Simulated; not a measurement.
Records of electronic-structure calculations.

## CuSb2 (built on the sites of a database entry of Sb2Au): phonons and vibrational spectra

The structure is cubic, space group Fm-3m (No. 225). Conventional cell: a = 6.499 Å, b = 6.499 Å, c = 6.499 Å, α = 90.00°, β = 90.00°, γ = 90.00°. Sb has 4 Cu at 2.81 Å nearest. Cu has 8 Sb at 2.81 Å nearest. Farther neighbours are not listed.

```yaml
method: DFT PBEsol, scalar-relativistic, plane waves, PAW
program: unnamed code
settings_of_one_run: cutoff 420 eV, 10×10×10 k-mesh, 2×2×2 q-mesh, Methfessel-Paxton occupations, smearing width 0.15 eV
cost: 2 runs, 2.1 min in all on 4 threads of Arm Neoverse V1, shared host (the runs of this entry)
notes: The structure was built from a prototype and need not be the compound’s stable phase. The program’s warnings: eigensolver not converged. With no gap, or one that is small against the smearing, the frequencies hang on the k mesh and the smearing, most of all near Kohn anomalies. The phonon runs are without spin polarisation, although the cell has an odd electron count. Spin-orbit coupling is left out, which can matter for the heavy elements here. A phonon run warned that its eigensolver left some bands unconverged in a pass. The starting cell was built on a prototype and not taken from a measurement, so the phase need not exist. These are harmonic frequencies at zero temperature: anharmonic shifts, linewidths and thermal expansion are left out.
space_group_within_0p01_a: Fm-3m
volume_per_atom: 22.9 Å³
electronic_character: no gap on this mesh
highest_optical_mode_at_the_zone_centre_no_lo_to_term: 118 cm⁻¹
lowest_optical_zone_centre_mode: 105 cm⁻¹
lowest_mode_on_the_q_mesh_acoustic_modes_at_gamma_apart: 51.8 cm⁻¹
highest_frequency_on_the_path_or_at_a_solved_wavevector: 127 cm⁻¹
zero_point_energy_per_atom: 16.6 meV
heat_capacity_at_300_k: 24.5 J/(mol atoms K)
vibrational_entropy_at_300_k: 47.8 J/(mol atoms K)
debye_temperature_second_moment: 173 K
imaginary_modes_on_the_2x2x2_q_mesh: none
```

The structure is a minimum as far as tested: no mode is imaginary at the 3 irreducible wavevectors of the 2×2×2 mesh, and the softest away from the acoustic zeros lies at 52 cm⁻¹. The optical modes at Γ span 105 to 118 cm⁻¹.

[Logs are printed without paths, hosts, clocks, repeated set-up lines and the standing remarks that a program may print on its own settings, such as how far it seeks lower states.]

[Hosts, paths, dates, database ids (printed as entryN), source tags and the programs' standing remarks are cut or masked in the printed files.]
